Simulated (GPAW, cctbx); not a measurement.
## CdGa: deformation density and structure factors from DFT

Aim: compute the bonding part of the density of CdGa, find which reflections carry it, and see how it biases an ordinary refinement.

The start was made by putting kin elements into a known structure type; the compound need not exist, or be stable, in this form. All numbers below are calculated.

## Step 1: Find the equilibrium geometry

The density hangs on the geometry, so cell and atoms are relaxed first, with the symmetry held. The cutoff is set higher than for the density because stress converges slowly with plane waves.

Settings: GPAW 26.7.0, PBE, 570 eV, 4×4×4 k-points, Fermi–Dirac width 0.05 eV, BFGS to 0.03 eV/Å.

```text
cell
1.0
     3.306000000    0.000000000    0.000000000
     0.000000000    3.306000000    0.000000000
     0.000000000    0.000000000    3.306000000
Cd Ga
1 1
Direct
0.000000000 0.000000000 0.000000000
0.500000000 0.500000000 0.500000000
```

```console
$ OMP_NUM_THREADS=1 mpirun -n 4 gpaw python run.py > gpaw.log
```

```text
BFGS:    0       -3.424572        1.553860
BFGS:    1       -3.516855        1.213534
BFGS:    2       -3.683002        0.233350
BFGS:    3       -3.691194        0.048363
BFGS:    4       -3.691648        0.002324
cell  3.5194 3.5194 3.5194  90.00 90.00 90.00
volume 43.593 A^3, largest force 0.000 eV/A, largest stress 0.02 GPa
```

The cell moved far, while the k-mesh and basis were chosen for the start, so the final shape may be somewhat biased.

After 4 steps the volume has changed by +20.6 % and the energy by -0.267 eV; the largest stress left is 0.02 GPa. It took 16 s on 4 cores of Intel(R) Xeon(R) Platinum 8488C (Sapphire Rapids) (shared host), peak memory 0.69 GiB.

Relaxed structure: Pm-3m (no. 221), a = 3.5194 Å, b = 3.5194 Å, c = 3.5194 Å, α = 90.00°, β = 90.00°, γ = 90.00°.

| atom | mult. | x | y | z |
| --- | --- | --- | --- | --- |
| Cd1 | 1 | 0 | 0 | 0 |
| Ga1 | 1 | 1/2 | 1/2 | 1/2 |

## Step 2: Density and charge transfer

X-rays see the whole electron density, so the PAW density is rebuilt with its core regions. Subtracting spherical free atoms from the same code cancels the cores and leaves the deformation density Δρ, the part due to bonding.

Settings: PBE, 450 eV, 5×5×5 k-points, Fermi–Dirac width 0.05 eV; primitive cell of 2 atoms.

```console
$ OMP_NUM_THREADS=1 mpirun -n 4 gpaw python run.py > gpaw.log
```

```text
|iter:   1|       0s |   -3.748357 | -0.71 |       |
|iter:   2|       0s |   -3.717828 | -2.68 | -1.31 |
|iter:   3|       0s |   -3.607397 | -1.69 | -1.34 |
...
|iter:   6|       1s |   -3.604173c| -5.59 | -3.35 |
|iter:   7|       1s |   -3.604175c| -7.10 | -3.89 |
|iter:   8|       1s |   -3.604175c| -8.53c| -4.40c|
```

```text
grid (36, 36, 36)  electrons 79.000  moved by bonding 0.277 e
deformation density beyond 0.5 A of the nuclei: max 0.018, min -0.055 e/A^3
atom        x       y       z   Voronoi charge  moment
Cd1    0.0000  0.0000  0.0000      0.120       0.00
Ga2    0.5000  0.5000  0.5000     -0.120       0.00
mean inner potential of superposed free atoms 17.607 V
total magnetic moment 0.000 muB
```

Deformation density in a plane through the shortest contact of the Cd atom at the origin, in 0.01 e/Å³ (clipped at ±99); x from -1.6 to 4.6 Å, y from 2.4 down to -2.4 Å:

```text
 -2  -4   0   1   0  -2  -1  -2  -1   1   1  -1  -5   0   2  -4
 -4  -1   1   1   1   0  -1  -1   0   1   1   0  -2  -5  -5  -3
  0   0   1   1   1   1   1   1   1   1   1   1   1   0   0   0
  1   1   0  -1  -1   0   1   1   1   1   1   1   1   1   1   1
  1   0  -2  -5  -5  -4  -1   1   1   0  -1  -2  -1   0   1   1
  1   0  -5   1   .  -2  -4   0   1   0  -2   .  -2  -1   1   1
  1  -1  -5   .   .   1  -5   0   1  -1  -1   .   .  -2   1   1
  1   0  -5   0   .  -1  -4   0   1   0  -2   .  -2  -1   1   1
  1   0  -2  -5  -5  -5  -1   1   1   1  -1  -2  -1   0   1   1
  1   1   1   0  -1  -1   0   1   1   1   1   1   1   1   1   1
  1   1   1   1   1   1   1   0   0   0   1   1   1   1   1   1
 -1  -1  -1   0   1   1   0  -2  -5  -5  -3   0   1   1   0  -1
 -2  -2  -2  -2   1   1  -1  -5   1   1  -4  -2   1   1  -1  -2
```

Atoms in or within 0.15 Å of the plane: Cd (0.0, 0.0), Ga (3.0, 0.0) Å. Dots mark points within about 0.45 Å of a nucleus; large values next to them are atomic features.

Ga gains most (-0.12 e) and Cd loses most (+0.12 e), as electronegativity suggests. Along the shortest contact from the Cd atom at the map's origin, Cd–Ga at 3.05 Å, Δρ is +0.01 e/Å³ at the midpoint: little piles up between the atoms, as is usual in a metallic crystal, which this run finds. Point values carry grid noise of about 0.01 e/Å³. The run needed 8 iterations, 7.2 s.

## Step 3: From the density to structure factors

The Fourier components of Δρ, added to those of the free atoms, give the static X-ray structure factors; the Mott–Bethe relation turns them into the Fourier components V of the potential that fast electrons feel.

```text
static structure factors of the conventional cell: F in electrons, V (Mott-Bethe) in volts
   h  k  l      d  |F| table  |F| free   |F| DFT   change   |V| free  |V| DFT  change %
   0  1  0  3.5194    15.324    15.311    15.205   -0.106     2.200    2.338      6.3
   0  1  1  2.4886    63.772    63.700    63.570   -0.130     9.963   10.048      0.8
   1  1  1  2.0319    12.905    12.930    12.946    0.016     1.767    1.760     -0.4
   0  2  0  1.7597    56.130    55.969    55.954   -0.015     7.499    7.503      0.1
   0  2  1  1.5739    11.424    11.490    11.526    0.037     1.435    1.426     -0.7
   1  2  1  1.4368    50.736    50.614    50.675    0.061     6.161    6.148     -0.2
   0  2  2  1.2443    46.605    46.539    46.599    0.060     5.285    5.275     -0.2
   1  2  2  1.1731     9.923     9.997    10.011    0.013     1.013    1.011     -0.2
   0  3  0  1.1731     9.923     9.997    10.013    0.016     1.013    1.011     -0.2
   0  3  1  1.1129    43.320    43.297    43.333    0.036     4.650    4.645     -0.1
   1  3  1  1.0611     9.542     9.622     9.628    0.006     0.874    0.873     -0.1
   2  2  2  1.0160    40.645    40.647    40.669    0.021     4.162    4.160     -0.1
   0  3  2  0.9761     9.299     9.381     9.380   -0.001     0.763    0.763      0.0
   1  3  2  0.9406    38.425    38.438    38.451    0.013     3.773    3.772     -0.0
```

The largest X-ray change is -0.13 e on 011, 0.2 % of |F|. For electrons V goes as (Z − F)/g², so a change of F counts against Z − F, which is small at low angle and wherever the atoms' terms cancel: |V| of 010 moves by +6.3 % (2.20 to 2.34 V) against -0.7 % in |F|. The last three rows change by 0.02 e or less, against 0.13 e at the top: the effect is concentrated at low angle. The tabulated Hartree–Fock atoms differ from the free DFT atoms by up to 0.16 e, so the choice of reference atom matters too.

## Step 4: Which functional?

The same geometry is run with other functionals, to see whether the bonding signal is larger than the spread between approximations. Free atoms are LDA for LDA and PBE otherwise, meta-GGAs and hybrids keep PBE cores; hybrids take a coarser mesh, so PBE is repeated on it.

| run | ΔF 011 (e) | ΔF 010 (e) | ΔF 121 (e) | q(Ga) (e) | moved (e) | time |
| --- | --- | --- | --- | --- | --- | --- |
| PBE | -0.130 | -0.106 | +0.061 | -0.120 | 0.277 | 7.2 s |
| LDA | -0.127 | -0.101 | +0.053 | -0.108 | 0.258 | 6.7 s |
| SCAN | -0.106 | -0.133 | +0.065 | -0.166 | 0.292 | 22 s |
| PBE0 3×3×3 | -0.102 | -0.096 | +0.065 | -0.121 | 0.268 | 69 s |
| PBE 3×3×3 | -0.108 | -0.110 | +0.052 | -0.112 | 0.237 | 6 s |

At the base's settings ΔF(011) spans -0.130 to -0.106 e, a spread of 18 % of the PBE value; over the three listed reflections the spread is at most 30 %, so the sign holds and the size hangs on the functional. Like for like on the coarse mesh, ΔF(011) goes from -0.108 e (PBE) to -0.102 e (PBE0), at 12 times the time; the mesh alone moves PBE by +0.022 e. The hybrid runs use crystal symmetry and a single coarse mesh, with no separate check of either. Times are from shared hosts.

## Step 5: What a spherical-atom refinement makes of it

Routine crystallography fits spherical atoms. To see the bias, intensities are simulated from tabulated atoms plus the DFT change ΔF, so that bonding alone can misfit (2896 reflections of the full sphere, merged to the counts below, to 0.4 Å, 0.5 % proportional noise plus counting noise, assumed isotropic U as listed, Δρ smeared by the mean U) and refined with cctbx over different ranges.

| range | data | R1 | GooF | U Cd1 (true 0.0067) | U Ga1 (true 0.0079) | largest shift (Å) | Δρ max, min (e/Å³) |
| --- | --- | --- | --- | --- | --- | --- | --- |
| all data | 103 | 0.0022 | 1.06 | 0.0067 | 0.0079 | 0.0000 | 0.11, -0.15 |
| low resolution, d > 0.84 | 17 | 0.0019 | 1.25 | 0.0067 | 0.0079 | 0.0000 | 0.04, -0.09 |
| high order, d < 0.75 | 80 | 0.0025 | 1.02 | 0.0067 | 0.0079 | 0.0000 | 0.18, -0.13 |
| occupancies free, d > 0.7 | 26 | 0.0015 | 1.07 | 0.0068 | 0.0079 | 0.0000 | 0.04, -0.09 |

With all data GooF is 1.06, so at this noise the bonding hardly shows; the top residual peak, near noise level, lies 0.00 Å from Cd and 3.05 Å from Ga, on the atom. No U is off by more than 3 s.u. at low resolution. Symmetry fixes every coordinate, so the shifts are zero by construction. With Cd1 held at 1 and the scale free, the other occupancies refine to Ga1 0.999(0.001), within three s.u. of full.

## Step 6: Answer

Bonding moves 0.28 e in the primitive cell of CdGa and changes the structure factors of the conventional cell in the table above by at most 0.13 e (011, 0.2 %), and among reflections above 2 % of the strongest by up to 0.7 % (010). The shortest bond, Cd–Ga, has Δρ = +0.01 e/Å³ at its midpoint, with no localised bond charge. At the base's settings ΔF(011) spans -0.130 to -0.106 e, a spread of 18 % of the PBE value; over the three listed reflections the spread is at most 30 %, so the sign holds and the size hangs on the functional. With all data GooF is 1.06, so at this noise the bonding hardly shows. Limits: static density, frozen cores, no spin–orbit coupling.

[Outputs are excerpts: Python notices, other lines and further rows are left out; steps that failed or that the build refused (PBEsol, TPSS) are not shown.]

[Logs are printed without paths, hosts, clocks, repeated set-up lines and the standing remarks that a program may print on its own settings, such as how far it seeks lower states.]
